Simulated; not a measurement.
## MoS2 monolayer (1T): phonon inputs changed

Aim: a phonon run on MoS2 monolayer (1T) at the usual settings, then tests of other inputs against it.

Main program and level: unnamed code; DFT PBEsol, scalar-relativistic, plane waves, PAW; PAW set soft_1.

## (1) The starting structure

The cell holds 3 atoms: 1 Mo and 2 S. Its edges and angles: a = 3.113 Å, b = 3.113 Å, c = 29.504 Å, α = 90.0°, β = 90.0°, γ = 120.0°. It derives from MoS2. Vacuum lies along c.

As a file:

```cif
data_structure
_symmetry_space_group_name_H-M 'P 1'
_symmetry_Int_Tables_number 1
_cell_length_a 3.1127
_cell_length_b 3.1127
_cell_length_c 29.5040
_cell_angle_alpha 90.000
_cell_angle_beta 90.000
_cell_angle_gamma 120.000
_cell_volume 247.57
loop_
_atom_site_label
_atom_site_type_symbol
_atom_site_fract_x
_atom_site_fract_y
_atom_site_fract_z
_atom_site_occupancy
Mo1 Mo 0.00000 0.00000 0.33894 1
S2 S 0.33333 0.66667 0.39336 1
S3 S 0.66667 0.33333 0.28452 1
```

## (2) Zone-centre response

The cell comes from relaxations at this level that are not shown. The zone centre comes first: it holds the modes that light can see, as far as symmetry allows. No field response is asked, since the mesh shows no gap.

The input, input.yaml:

```yaml
crystal:
  lattice:
    - [3.1127453568, 0.0, 0.0]
    - [-1.5563726784, 2.6957165545, 0.0]
    - [0.0, 0.0, 29.504]
  atoms:
    - { symbol: Mo, position: [0.0, 0.0, 0.3389370933] }
    - { symbol: S, position: [0.3333333333, 0.6666666667, 0.3933579843] }
    - { symbol: S, position: [0.6666666667, 0.3333333333, 0.2845162023] }
  periodic: [true, true, false]
kpoints:
  mp_grid: { grid: [18, 18, 1] }
hamiltonian:
  xc: pbesol
  pseudopotentials: { kind: paw, paw: { folder: soft_1 }, xc_functional: pbe }
scf:
  occupations: { method: methfessel_paxton, width: 0.2 }
output:
  eigenvalues: true
phonons:
  method: dfpt
```

Run with:

```
> dft run input.yaml --threads 4 --pin off --max-ram 16384MiB --backend cpu --events-out ev --progress --plain --runs-dir out
```

Numbers of over 12 decimals in the logs are rounded to 6 here.

The program printed:

```text
Warning: crystal.symmetry: narrowed to the stabiliser of the run's FFT grids — unitary ops 12 → 6. A phonons.method: dfpt run fills in the rows of the dynamical matrix that it does not solve by its symmetry operations, which is exact only for operations that map its FFT grids onto themselves: filled in by any other, the frequencies could depend on the order in which like atoms are typed, or, by more than the grids' own error, on where the crystal sits among the grids' points. Excluded: 6 operations. The run can therefore solve more perturbations, solve them on more k-points, or both, and cost more. [rest of the remark cut]
Engine: dft, aarch64-unknown-linux-gnu
Pseudopotentials: kind: paw
Pseudopotential: Mo, paw, valence charge 14, recommended cutoff 420 eV (normal), soft_1/Mo.paw
Pseudopotential: S, paw, valence charge 6, recommended cutoff 420 eV (normal), soft_1/S.paw
Functional definition: PBEsol
  exchange = pbesol_x
  correlation = pbesol_c
Crystal: 3 atoms, lattice volume = 247.570 Å³
Basis set: ecut = 420 eV, 4803 PW (Γ), exchange–correlation on 48×48×400 points (8 copies of the dense FFT grid, shifted against one another)
Bands: 17, of which v1, the nominal top of the filled ones, is band 13 counted from 1 (12 counted from 0)
Symmetry: 12 space group operations
k-points: 91 of 324 (irreducible under 2 space group operations, time reversal used)
Non-local potential: Mo, projectors of the file, l = 0: 3, l = 1: 2, l = 2: 2, l = 3: 1
Non-local potential: S, projectors of the file, l = 0: 2, l = 1: 2, l = 2: 1
PAW form: soft (Blöchl's): semilocal exchange-correlation on the pseudo side does not see the compensation charge
PAW frozen core: Mo, regenerated for the run's functional, and the local potential with it (the file was generated under x = pbe(κ = 0.804, μ = 0.219515), c = pbe(β = 0.066725))
PAW frozen core: S, regenerated for the run's functional, and the local potential with it (the file was generated under x = pbe(κ = 0.804, μ = 0.219515), c = pbe(β = 0.066725))
PAW one-centre angular grid: Mo, 590 points (default); XC on 64 Gauss nodes
PAW one-centre angular grid: S, 110 points (default); XC on 64 Gauss nodes
Initial density: superposition of atomic densities (neutral atoms: chi_scale 0, normalization atom)
Initial wavefunctions: pseudopotential atomic-orbital guess
Functional: x = pbesol(κ = 0.804, μ = 0.123457), c = pbesol(β = 0.046)
SCF iter   1: F=—  HF=-6670.801751 eV  |F-HF|=—  |Δ(HF+E_count)|=         —  Δρ=4.09e-2  dr2=6.62e0  ethr=3.10e-3  ⟨swp⟩=16.1  Hψ=16917  notcnv=0
preconditioner: auto → LDOS  [insulator: Δε(μ)=0.133 eV  Ē_g=8.832 eV  σ=0.200 eV  W_gap=0.51  n_scr=16 (ndim 8)  ℏωp=10.0 eV  f_vac=0.753  D(μ)=1.27/eV (n_scr^D=8)  ε∞_Penn≈2.3  β→1.0]
SCF iter   2: F=—  HF=-6669.838990 eV  |F-HF|=—  |Δ(HF+E_count)|=   9.63e-1  S|Δr|=    0.00e0  Δρ=2.74e-2  dr2=2.27e0  ethr=3.10e-3  ⟨swp⟩=4.7  Hψ=5673  notcnv=0
SCF iter   3: F=—  HF=-6669.341606 eV  |F-HF|=—  |Δ(HF+E_count)|=   4.97e-1  S|Δr|=    0.00e0  Δρ=5.33e-3  dr2=1.12e-1  ethr=3.10e-3  ⟨swp⟩=3.2  Hψ=4372  notcnv=0
SCF iter   4: F=—  HF=-6669.322728 eV  |F-HF|=—  |Δ(HF+E_count)|=   1.89e-2  S|Δr|=    0.00e0  Δρ=6.58e-4  dr2=2.02e-3  ethr=4.30e-4  ⟨swp⟩=3.4  Hψ=3849  notcnv=0
SCF iter   5: F=—  HF=-6669.322704 eV  |F-HF|=—  |Δ(HF+E_count)|=   2.44e-5  S|Δr|=    0.00e0  Δρ=2.24e-4  dr2=8.80e-5  ethr=7.79e-6  ⟨swp⟩=3.5  Hψ=3646  notcnv=0
SCF iter   6: F=—  HF=-6669.322736 eV  |F-HF|=—  |Δ(HF+E_count)|=   3.21e-5  S|Δr|=    0.00e0  Δρ=6.56e-5  dr2=6.82e-6  ethr=3.39e-7  ⟨swp⟩=4.1  Hψ=4016  notcnv=0
SCF iter   7: F=—  HF=-6669.322745 eV  |F-HF|=—  |Δ(HF+E_count)|=   9.48e-6  S|Δr|=    0.00e0  Δρ=1.14e-5  dr2=1.60e-7  ethr=2.62e-8  ⟨swp⟩=3.6  Hψ=3494  notcnv=0
SCF iter   8: F=—  HF=-6669.322617 eV  |F-HF|=—  |Δ(HF+E_count)|=   1.29e-4  S|Δr|=    0.00e0  Δρ=1.50e-6  dr2=3.36e-9  ethr=6.15e-10  ⟨swp⟩=3.4  Hψ=3647  notcnv=0
SCF iter   9: F=—  HF=-6669.322617 eV  |F-HF|=—  |Δ(HF+E_count)|=   1.00e-8  S|Δr|=    0.00e0  Δρ=3.97e-7  dr2=3.05e-10  ethr=1.29e-11  ⟨swp⟩=4.0  Hψ=4120  notcnv=0
SCF iter  10: F=—  HF=-6669.322617 eV  |F-HF|=—  |Δ(HF+E_count)|=   3.07e-9  S|Δr|=    0.00e0  Δρ=7.89e-8  dr2=2.23e-11  ethr=1.17e-12  ⟨swp⟩=2.8  Hψ=2856  notcnv=0
SCF iter  11: F=-6669.322617 eV  HF=-6669.322617 eV  |F-HF|=1.00e-11  |Δ(HF+E_count)|=   1.20e-9  S|Δr|=    0.00e0  Δρ=1.24e-8  dr2=2.12e-13  ethr=1.00e-12  ⟨swp⟩=15.3  Hψ=14056  notcnv=0
SCF 1 converged in 11 iterations: F = -6669.322617 eV  dr2 = 2.12e-13
  greatest PAW one-centre occupation: 0.999 electrons in one spin orbital (limit 2), on the Mo atom at site 0 (counted from 0), in its partial waves of l = 0
DFPT response loops at Γ: preconditioner auto → none (partly filled bands, converged f_vac=0.759); β = 0.50; Broyden in place of MSR1
SCF converged after 11 iterations
Stability not checked: this state was not tested for a lower state beside it, because cold or Methfessel-Paxton smearing, or corrected tetrahedra, fill the levels in a way that the test cannot read (fill_not_monotonic; see scf.lower_state_search)
Free energy (F): -6669.322617 eV
Harris-Foulkes:  -6669.322617 eV  (|F-HF|=1.00e-11)
Internal energy: -6669.324386 eV  (E = F + TS)
E sigma→0 (E₀):  -6669.323059 eV
Entropy (-TS):   0.001769 eV (0.590 meV/atom)
Fermi energy:    -5.080398 eV
--- Per-component energies (eV) ---
  E_band       = -577.261583
  E_kinetic    = 634.210184
  E_local      = -44924.791002  (includes V_loc(G=0)·N_el)
  E_nonlocal   = 219.394440
  E_hartree    = 22029.206050
  E_xc         = -351.387825
  E_vxc        = -384.577165  (∫ρ·V_xc dr)
  E_paw        = -4338.679568  (= ΣΔE_a)
  E_vpaw       = -179.910207  (= ΣTr[D̂ρ^β])
  E_aug_tail   = 0.000042  (compensation charges beyond the density's cutoff)
  E_ewald      = 20062.390095
  E_core_change = 0.333199  (= ΣΔE_core)
  E_smearing   = 0.001769  (= −TS)
  E_closure    = 0.000000  (closes the sum)
  Σ components = -6669.322617   (vs F -6669.322617, Δ=0.00e0)
--- Band table (eV; the first three rows and the last of 91) ---
  k-point 0: bands = [... 9 lower, -8.2918, -6.3280, -5.9775, -5.9775, -5.0777, -5.0777, -1.7856, -1.7856]
  k-point 1: bands = [... 9 lower, -8.0356, -6.4138, -6.1843, -6.1731, -5.0125, -4.8957, -1.9778, -1.8162]
  k-point 2: bands = [... 9 lower, -7.7662, -6.9915, -6.5170, -6.2739, -4.9107, -4.5916, -2.3811, -1.8785]
  k-point 90: bands = [... 9 lower, -9.3466, -9.1564, -8.2304, -5.3331, -4.8686, -3.2176, -2.8651, -0.9390]
--- Phonons (Γ-DFPT): 6 representative perturbations + reference, on 91 of 324 k-points (Σ response iterations 33) ---
  ASR residual: 1.247e-5 → 0.000e0 eV/Å²; symmetrization residual: 1.978e-5 eV/Å²
  The last average, over the group as it would stand without the narrowing to the FFT grids, took up to 2.226e-6 eV/Å² of the zone centre's force constants
  ASR residual per site (eV/Å²): 1.25e-5 9.44e-6 6.32e-6
  Γ frequencies (cm⁻¹): 0.00 0.00 0.00 240.20 240.20 265.57 265.57 364.11 401.99
  non-analytic LO–TO correction: not included (Born effective charges unavailable; polar crystals: no LO–TO splitting at Γ)
```

Run time: 98 s. Hardware: 4 threads of Arm Neoverse V1, shared host; peak memory 1.5 GiB; 6.2 min of CPU time.

This step gave:

```yaml
gap_on_the_k_mesh: 0 eV
sum_rule_residual_before_enforcement: 1.25e-5 eV/Å²
point_group: -3m
area_per_atom: 2.797 Å²
highest_optical_mode_at_the_zone_centre_no_lo_to_term: 402.0 cm⁻¹
lowest_optical_zone_centre_mode: 240.2 cm⁻¹
```

Patterns of degenerate modes are one choice out of their space. The modes at Γ (shares of kinetic energy by element, %):

```csv
mode,frequency (cm⁻¹),symmetry,Mo %,S %
1,0.0,acoustic,60,40
2,0.0,acoustic,60,40
3,0.0,acoustic,60,40
4,240.2,Eu,40,60
5,240.2,Eu,40,60
6,265.6,Eg,0,100
7,265.6,Eg,0,100
8,364.1,A1g,0,100
9,402.0,A2u,40,60
```

Displacements in mode 5 (240.2 cm⁻¹), the largest set to 1:
```
Mo1  0.00  0.67  0.00
S2   0.00 -1.00  0.00
S3   0.00 -1.00  0.00
```

Displacements in mode 7 (265.6 cm⁻¹), the largest set to 1:
```
Mo1  0.00  0.00  0.00
S2  -0.13  1.00  0.00
S3   0.13 -1.00  0.00
```

Before it was imposed, the acoustic sum rule was missed by 1.2e-5 eV/Å². Small misses are needed for a sound result but don't prove that mesh and cutoff are converged. The lowest optical mode is real, 240 cm⁻¹.

## (3) The dispersion

Stability and thermal properties need the whole zone. Linear response on a 6×6×1 q mesh gives force constants as far as a supercell of that size would.

input.yaml: that of step 2 with these lines changed.

```diff
@@ -21 +21,10 @@
   method: dfpt
+  qmesh: [6, 6, 1]
+  temperatures: { t_max: 1000, t_step: 50 }
+  qpath:
+    path:
+      - [0.0, 0.0, 0.0]
+      - [0.5, 0.0, 0.0]
+      - [0.33333333, 0.33333333, 0.0]
+      - [0.0, 0.0, 0.0]
+    npoints: 10
```

The program printed:

```text
[...]
Crystal: 3 atoms, lattice volume = 247.570 Å³
Basis set: ecut = 420 eV, 4803 PW (Γ), exchange–correlation on 48×48×400 points (8 copies of the dense FFT grid, shifted against one another)
Bands: 17, of which v1, the nominal top of the filled ones, is band 13 counted from 1 (12 counted from 0)
Symmetry: 12 space group operations
k-points: 37 of 324 (irreducible under 6 space group operations, time reversal used)
[...]
SCF iter   1: F=—  HF=-6670.801605 eV  |F-HF|=—  |Δ(HF+E_count)|=         —  Δρ=4.09e-2  dr2=6.62e0  ethr=3.10e-3  ⟨swp⟩=16.1  Hψ=6850  notcnv=0
[...]
SCF iter  11: F=-6669.322617 eV  HF=-6669.322617 eV  |F-HF|=7.28e-12  |Δ(HF+E_count)|=  5.28e-10  S|Δr|=    0.00e0  Δρ=9.45e-9  dr2=1.34e-13  ethr=1.00e-12  ⟨swp⟩=15.3  Hψ=5720  notcnv=0
SCF 1 converged in 11 iterations: F = -6669.322617 eV  dr2 = 1.34e-13
[...]
phonons: the bands overlap, so this run is a metal and interpolates without the dipole-dipole term. If the crystal is really an insulator or semiconductor, its LO-TO splitting is missing
NSCF: frozen V_eff on 37 k-points
[...]
DFPT response loops at q = (0, 0, 0) (fractional): preconditioner auto → none (partly filled bands, converged f_vac=0.759); β = 0.50; Broyden in place of MSR1
[...]
SCF converged after 11 iterations
[...]
Free energy (F): -6669.322617 eV
[...]
Internal energy: -6669.324386 eV  (E = F + TS)
E sigma→0 (E₀):  -6669.323059 eV
Entropy (-TS):   0.001769 eV (0.590 meV/atom)
Fermi energy:    -5.080398 eV
[...]
--- Band table (eV; the first three rows and the last of 37) ---
  k-point 0: bands = [... 9 lower, -8.2918, -6.3280, -5.9775, -5.9775, -5.0777, -5.0777, -1.7856, -1.7856]
  k-point 1: bands = [... 9 lower, -8.0356, -6.4138, -6.1843, -6.1731, -5.0125, -4.8957, -1.9778, -1.8162]
  k-point 2: bands = [... 9 lower, -7.7662, -6.9915, -6.5170, -6.2739, -4.9107, -4.5916, -2.3811, -1.8785]
  k-point 36: bands = [... 9 lower, -9.0611, -9.0611, -9.0369, -4.6910, -4.6910, -4.0407, -1.7791, -1.7791]
--- Phonons (Γ-DFPT): 6 representative perturbations + reference (Σ response iterations 28) ---
  ASR residual: 1.453e-5 → 0.000e0 eV/Å²; symmetrization residual: 5.907e-6 eV/Å²
[...]
ASR residual per site (eV/Å²): 5.31e-6 1.31e-5 1.45e-5
  Γ frequencies (cm⁻¹): 0.00 0.00 0.00 240.20 240.20 265.57 265.57 364.11 401.99
--- Phonons (arbitrary-q DFPT): 7 irreducible q on the 6×6×1 mesh ---
  q = [0.0000, 0.0000, 0.0000] (star 1, of the zone-centre solve; hermiticity 5.17e-7, symmetrization 5.69e-13, taken by the last average 1.13e-7): -0.00 0.00 0.00 240.20 240.20 265.57 265.57 364.11 401.99
  q = [0.0000, 0.1667, 0.0000] (star 6, 9 solved perturbations on 171 of 324 k-point pairs; hermiticity 6.50e-7, symmetrization 2.87e-10, taken by the last average 1.54e-7): 43.48 82.75 111.67 245.37 278.56 283.27 301.83 365.08 397.00
[...]
q = [0.1667, 0.1667, 0.0000] (star 6, 6 solved perturbations in 1485 linear systems a pass and spin channel, the states on 324 of 324 k-point pairs; hermiticity 9.16e-7, symmetrization 4.32e-10, taken by the last average 1.32e-7): 95.18 119.23 127.50 250.13 277.92 307.63 317.59 362.42 367.26
[...]
sum rule: each row above includes the acoustic sum rule's correction from the zone centre's row sums; it moved no ω² by more than (0.35 cm⁻¹)²
  mesh force constants: q→R imaginary residual 2.86e-18; ASR residual 1.453e-5 → 0.000e0 eV/Å²; symmetrization residual 8.882e-15 eV/Å²
  interpolated dispersion: 31 rows × 9 modes
  density of states and harmonic sums: on the 24×24×1 q-mesh, interpolated from the force constants of a 6×6×1 supercell (no non-analytic term)
  largest difference from the sums on the solved wave vectors: F 1.36e-3 eV, S 7.67e-6 and C_V 4.52e-6 eV/K
  zero-point energy: 0.132907 eV/cell   skipped modes (ω ≤ 0): 43, of them read as no rigid motion or as one in doubt: 40 (6.580e-1 modes/cell left out, lowest -288.91 cm⁻¹)   left out of the sums: 7.37e-2 of the cell's modes: C_V's classical limit lies that fraction below 3 k_B per atom; for a crystal, a wire or a layer, F and S can be off by more, and a phonons.interpolated_qmesh denser along its periods is the remedy for the sampling
```

Run time: 23 min. Hardware: 4 threads; peak memory 2.9 GiB; 1.5 h of CPU time.

This step gave:

```
sum-rule residual before enforcement                    : 1.45e-5 eV/Å²
lowest frequency on the path                            : -288.9 cm⁻¹
highest frequency on the path or at a solved wavevector : 402.2 cm⁻¹
lowest mode on the q mesh (acoustic modes at Γ apart)   : -288.9 cm⁻¹
```

[end of part 1 of 2]

[Logs are printed without paths, hosts, clocks, repeated set-up lines and the standing remarks that a program may print on its own settings, such as how far it seeks lower states.]

[Hosts, paths, dates, database ids (printed as entryN), source tags and the programs' standing remarks are cut or masked in the printed files.]
